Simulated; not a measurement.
# Simulated STM of Mn monolayer on Al(111), started ferromagnetic, part 3 of 3

Wanted: filled- and empty-state images of Mn monolayer on Al(111), started ferromagnetic.

Plane-wave DFT, PBE, built-in PAW (the session's first sound run).

So far, work function, upper face (eV): step 2 (relaxing the slab) 3.97; step 3 (images and spectra) 3.91.

In doubt: warnings of the run leave room for a lower electronic state, so energies may not be the lowest and differences between runs may mislead.

## Step 4: The same run with other settings

Level of this step: plane-wave DFT, PBE, built-in PAW; Tersoff-Hamann images.

A run with a changed input: it repeats the earlier run that gave the images with kpoints.mp_grid.grid from [12, 24, 1] to [3, 6, 1]; its output block differs too.

File input.yaml:

```yaml
crystal:
  lattice:
    - [5.7275649276, 0.0, 0.0]
    - [1.4318912319, 2.4801083646, 0.0]
    - [0.0, 0.0, 26.3530743609]
  atoms:
    - { symbol: Al, position: [0.33333333, 0.66666667, 0.3225430128] }
    - { symbol: Al, position: [0.83333333, 0.66666667, 0.3225430128] }
    - { symbol: Al, position: [0.0, 0.0, 0.4112715064] }
    - { symbol: Al, position: [0.5, 0.0, 0.4112715064] }
    - { symbol: Al, position: [0.167024084, 0.3345399172, 0.4982869747] }
    - { symbol: Al, position: [0.667024084, 0.3345399172, 0.4982869747] }
    - { symbol: Al, position: [0.3322296474, 0.6709319338, 0.5863991444] }
    - { symbol: Al, position: [0.8322296474, 0.6709319338, 0.5863991444] }
    - { symbol: Mn, position: [-0.0013788891, 0.0047687555, 0.6651603321], spin: 3.0 }
    - { symbol: Mn, position: [0.4986211109, 0.0047687555, 0.6651603321], spin: 3.0 }
magnetization:
  spin_polarized: true
kpoints:
  mp_grid: { grid: [3, 6, 1] }
hamiltonian:
  xc: pbe
scf:
  occupations: { method: fermi_dirac, width: 0.05 }
  convergence: { dr2_threshold: 1.0e-09 }
  n_extra_bands: 22
efield:
  axis: 3
  dipole_correction: true
  ramp_position: 0.97
  ramp_width: 0.06
output:
  band_densities: [{ e_range: [-0.7, 0] }, { e_range: [0, 0.7] }]
  write_potential: true
  write_density: true
  volumetric_format: npy
```

The run is started by

```
$ dft run input.yaml --threads 2 --pin off --max-ram 3072MiB --backend cpu --events-out ev --progress --plain --runs-dir out
```

Numbers of over 12 decimals in the logs are rounded to 6 here.

Log:

```text
[...]
Crystal: 10 atoms, lattice volume = 374.345 Å³
Basis set: ecut = 420 eV, 7333 PW (Γ)
Bands: 49, of which v1, the nominal top of the filled ones, is band 27 counted from 1 (26 counted from 0)
Symmetry: 2 space group operations
k-points: 10 of 18 (time reversal used)
[...]
Starting moments: Σ|m| = 6 μB on 2 of 10 sites
[...]
SCF iter   1: F=—  HF=-12095.799041 eV  |F-HF|=—  |Δ(HF+E_count)|=         —  Δρ=2.17e-2 (↑1.91e-2 ↓2.17e-2)  dr2=1.41e1  dr2_m=1.07e0  M=6.872 μB ∫|m|=7.465 μB  β_m=1.00  ethr=3.10e-3  p=0.000 e·Å  D=1.10e-10 V/Å  ΔV_dip=-0.00 eV  dr2_dipole=7.94e-1  V_vac-E_F(+/−)=6.56/6.56 eV  ⟨swp⟩=9.6  Hψ=5723  notcnv=0  defer=41
[...]
SCF iter   2: F=—  HF=-12095.348041 eV  |F-HF|=—  |Δ(HF+E_count)|=   4.51e-1  Δρ=8.51e-3 (↑6.99e-3 ↓8.51e-3)  dr2=8.03e0  dr2_m=3.38e-2  M=7.134 μB ∫|m|=7.848 μB  β_m=1.00  ethr=3.10e-3  p=-0.002 e·Å  D=-9.62e-4 V/Å  ΔV_dip=0.03 eV  dr2_dipole=3.32e-1  V_vac-E_F(+/−)=5.96/5.93 eV  ⟨swp⟩=2.3  Hψ=1470  notcnv=0  defer=208  κ⁻¹=1.0e0(r=1)
[...]
spin=Collinear: Resta preconditioning applied to the charge; magnetization (m = ρ↑ − ρ↓) channel mixes plain (no charge-response kernel on spin).
density mixer auto → broyden: gapped, with many states about μ (density of states about μ 1.32 of a free-electron gas's, 42 screened modes)
SCF iter   3: F=—  HF=-12094.944773 eV  |F-HF|=—  |Δ(HF+E_count)|=   4.03e-1  Δρ=6.09e-3 (↑4.04e-3 ↓6.09e-3)  dr2=1.80e0  dr2_m=3.60e-2  M=7.129 μB ∫|m|=8.057 μB  β_m=1.00  ethr=3.10e-3  p=-0.025 e·Å  D=-1.21e-2 V/Å  ΔV_dip=0.32 eV  dr2_dipole=4.21e-1  V_vac-E_F(+/−)=4.54/4.22 eV  ⟨swp⟩=2.8  Hψ=1454  notcnv=0  defer=223  κ⁻¹=5.5e-2(r=2)
[...]
SCF iter  22: F=-12095.058022 eV  HF=-12095.058022 eV  |F-HF|=1.42e-10  |Δ(HF+E_count)|=  1.64e-11  Δρ=4.81e-8 (↑4.03e-8 ↓4.81e-8)  dr2=1.17e-10  dr2_m=1.29e-13  M=6.994 μB ∫|m|=7.930 μB  ethr=1.00e-12  p=0.006 e·Å  D=2.75e-3 V/Å  ΔV_dip=-0.07 eV  dr2_dipole=4.63e-11  V_vac-E_F(+/−)=3.84/3.91 eV  ⟨swp⟩=16.6  Hψ=5411  notcnv=0
SCF 1 converged in 22 iterations: F = -12095.058022 eV  dr2 = 1.17e-10
[...]
this state was not tested for a lower state beside it, because the mixer in use, unlike msr1, does not test its closes by its own steps (another_mixer; see scf.mixing.algorithm and scf.lower_state_search)
SCF converged after 22 iterations
Magnetization: 6.9941 μB (30.4971 up, 23.5029 down)
Absolute magnetization: 7.9339 μB (∫|ρ↑−ρ↓|, with the PAW one-centre terms)
[...]
Per-site moments (μB) at R_I (Å): [(-0.028137, 1.181310), (-0.028137, 1.181310), (-0.020178, 1.165435), (-0.020178, 1.165435), (-0.00900832, 1.165435), (-0.00900832, 1.165435), (-0.062797, 1.094310), (-0.062797, 1.094310), (3.418513, 1.094310), (3.418513, 1.094310)]
Free energy (F): -12095.058022 eV
[...]
Internal energy: -12095.016080 eV  (E = F + TS)
E sigma→0 (E₀):  -12095.037051 eV
Entropy (-TS):   -0.041942 eV (-4.194 meV/atom)
Fermi energy:    1.863918 eV
Dipole field:    D = 0.002756 V/Å  (p = 0.005702 e·Å, saw-weighted, corrected)
Work function:   Φ+ = 3.8353 eV   Φ− = 3.9080 eV
[...]
--- Band table (eV; the first three rows and the last of 20) ---
  k-point 0 ↑: bands = [... 23 lower, -0.2251, -0.1792, -0.0886, 0.2081, 0.2083, 0.3928, 1.0751, 1.1173, ... 18 higher]
  k-point 1 ↑: bands = [... 23 lower, -0.3655, -0.2244, -0.0083, 0.1379, 0.5528, 0.6212, 1.1840, 2.0262, ... 18 higher]
  k-point 2 ↑: bands = [... 23 lower, -0.2247, -0.0165, 0.0124, 0.5521, 0.6856, 1.1844, 1.2015, 2.0233, ... 18 higher]
  k-point 9 ↓: bands = [... 23 lower, 2.0016, 2.7500, 2.7500, 3.2215, 3.2218, 3.7582, 3.7583, 4.0210, ... 18 higher]
--- Band densities, each state counted as filled ---
  window                                       electrons  max residual (eV)  cut levels
  e_range: [-0.7, 0]                 1.611111 + 1.666667             2.2e-6           0
  e_range: [0, 0.7]                  2.277778 + 3.555556             7.0e-5           0
```

It took 68 s on 2 threads of Arm Neoverse N1, shared host; peak memory 0.8 GiB.

| quantity | this run | earlier run | difference |
| --- | --- | --- | --- |
| work function, upper face (eV) | 3.835 | 3.912 | -0.076 |
| work function, lower face (eV) | 3.908 | 4.004 | -0.096 |
| dipole along the normal (e·Å) | 0.005702 | 0.007215 | -0.0015 |
| total moment (μB) | 6.994 | 7.691 | -0.70 |
| decay constant at -0.7 V (Å⁻¹) | 1.103 | 1.081 | 0.021 |
| corrugation at -0.7 V, setpoint from 3.5 Å (Å) | 0.05319 | 0.01820 | 0.035 |
| corrugation at -0.7 V, setpoint from 3.5 Å, polarised tip (Å) | 0.05625 | 0.02597 | 0.030 |
| decay constant at +0.7 V (Å⁻¹) | 0.9889 | 0.9901 | -0.0012 |
| corrugation at +0.7 V, setpoint from 3.5 Å (Å) | 0.01823 | 0.01788 | 3.6e-4 |

What moves beyond 0.01 in its unit (for the dipole 0.5 % and 5e-5 e·Å, for corrugations under 0.1 Å a tenth of their size): total moment (-0.697 μB), dipole along the normal (-0.00151 e·Å), corrugation at -0.7 V, setpoint from 3.5 Å (+0.035 Å), corrugation at -0.7 V, setpoint from 3.5 Å, polarised tip (+0.0303 Å) and work function, lower face (-0.0958 eV), among others.

The change shows in the results, which are not taken further.

## Step 5: The same run with other settings

Another changed input: it repeats the earlier run that gave the images with scf.n_extra_bands from 22 to 16, scf.mixing.preconditioner to ldos and total_charge to 1; its output block differs too.

Edit input.yaml of step 4 so:

```diff
@@ -19,3 +19,3 @@
 kpoints:
-  mp_grid: { grid: [3, 6, 1] }
+  mp_grid: { grid: [12, 24, 1] }
 hamiltonian:
@@ -25,3 +25,4 @@
   convergence: { dr2_threshold: 1.0e-09 }
-  n_extra_bands: 22
+  n_extra_bands: 16
+  mixing: { preconditioner: ldos }
 efield:
@@ -36 +37,2 @@
   volumetric_format: npy
+total_charge: 1
```

Log:

```text
Error: efield: with total_charge ≠ 0 without external_charges — the saw-weighted dipole of a charged cell depends on the ramp position (the isolated-slab reference a dipole correction restores does not exist for a charged slab), so the field energy is ill-defined under the jellium convention; neutralise the cell or drop the efield: block, which crystal.periodic lets a charged slab do
```

Run time: 0.04 s. Hardware: 2 threads; peak memory 0.032 GiB.

The program refused the input before any cycle.

The program's message: “Error: efield: with total_charge ≠ 0 without external_charges — the saw-weighted dipole of a charged cell depends on the ramp position (the isolated-slab reference a dipole correction restores does no …”

## Step 6: Outcome

```json
{
  "work function": "3.91 eV",
  "filled states, sample bias -0.2 V, setpoint the mean density at 3.5 Å": "corrugation 0.019 Å, highest over Mn",
  "filled states, sample bias -0.7 V, setpoint the mean density at 3.5 Å": "corrugation 0.018 Å, highest over Mn",
  "filled states, sample bias -1.5 V, setpoint the mean density at 3.5 Å": "corrugation 0.021 Å, highest over Mn",
  "empty states, sample bias +0.2 V, setpoint the mean density at 3.5 Å": "corrugation 0.026 Å, highest 1.6 Å off the nearest upper atom (Mn)",
  "empty states, sample bias +0.7 V, setpoint the mean density at 3.5 Å": "corrugation 0.018 Å, highest 1.6 Å off the nearest upper atom (Mn)",
  "empty states, sample bias +1.5 V, setpoint the mean density at 3.5 Å": "corrugation 0.0051 Å, too flat to name a site"
}
```

What this shows: The bright spots lie over Mn in the filled states and over a site between the upper atoms in the empty states, with corrugations from 0.0051 to 0.026 Å. Between 3 and 5 Å the density falls as exp(−2κz) with κ from 0.99 to 1.12 Å⁻¹, so the current drops by a factor of 7.2 to 9.4 per ångström. The Tersoff-Hamann model takes an s-wave tip and leaves out forces between tip and sample. The in-plane cell was held at the value typed in, not relaxed. The program found another magnetic order that lies lower in at least one run, so the order shown is not the ground state. The program flags that a lower electronic or magnetic state may exist in some of these runs, so differences between them are in doubt.

[Logs are printed without paths, hosts, clocks, repeated set-up lines and the standing remarks that a program may print on its own settings, such as how far it seeks lower states.]

[Hosts, paths, dates, database ids (printed as entryN), source tags and the programs' standing remarks are cut or masked in the printed files.]
